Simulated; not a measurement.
# Is the response still linear at 0.4 V/Å? puckered GeSe 3 layers, AB

The dipole of a slab grows in proportion to a weak field along its normal. Does the weak-field slope carry to a strong field?

Set-up. Plane waves with PAW datasets (the program's set soft_2), PBE-D3(BJ); atoms held at their relaxed places, 18 Å of vacuum, dipole correction, cell area 17.01 Å², 10×12 k-points, smearing 0.02585 eV. Without field the slab has a gap of 1.08 eV.

```tsv
run	field (V/Å)	dipole (e·Å)
run 1	−0.10	−0.14375
run 2	−0.05	−0.07188
run 3	0.00	0.00000
run 4	0.05	0.07188
run 5	0.10	0.14375
run 6	0.40	?
```

Q: Estimate the withheld value from the rows shown.

A least-squares line through the 5 rows shown has slope 1.437520 and intercept 0.000000; no row lies more than 0.00001 e·Å off it. A perfect conductor with that slope would be 180.95 × 1.43752 / 17.01 = 15.29 Å thick. At 0.40 it gives 1.437520 × 0.40 + 0.000000 = 0.57501 e·Å, beyond the rows fitted. Rounding and scatter of the rows alone allow about ±0.00002 e·Å there.

The run itself gives 0.57538 e·Å: a miss of +0.00037 e·Å. That is under 1 % of the induced dipole, so the response is still linear.

**Limits.** Ions are held, so this is the electronic response. Of the series that stay linear within 1 %, this collection keeps about one in seven, and it keeps all that bend.

Wall times in the study that this comes from, which may hold more runs than are used here (PBE-D3(BJ), GeSe, 12 atoms, cutoff 420 eV), all on 4 threads of Intel Xeon Platinum 8259CL at 2.50GHz (Skylake/Cascade Lake), shared host:

| run | k-mesh | runs | wall time |
| --- | --- | --- | --- |
| cell relaxation | 8×8×1 | 1 | 11 min |
| SCF, bands and DOS | 10×12×1 | 1 | 2.7 min |
| SCF and bands | 10×12×1 | 10 | 2.7 to 3.6 min each |

[Logs are printed without paths, hosts, clocks, repeated set-up lines and the standing remarks that a program may print on its own settings, such as how far it seeks lower states.]
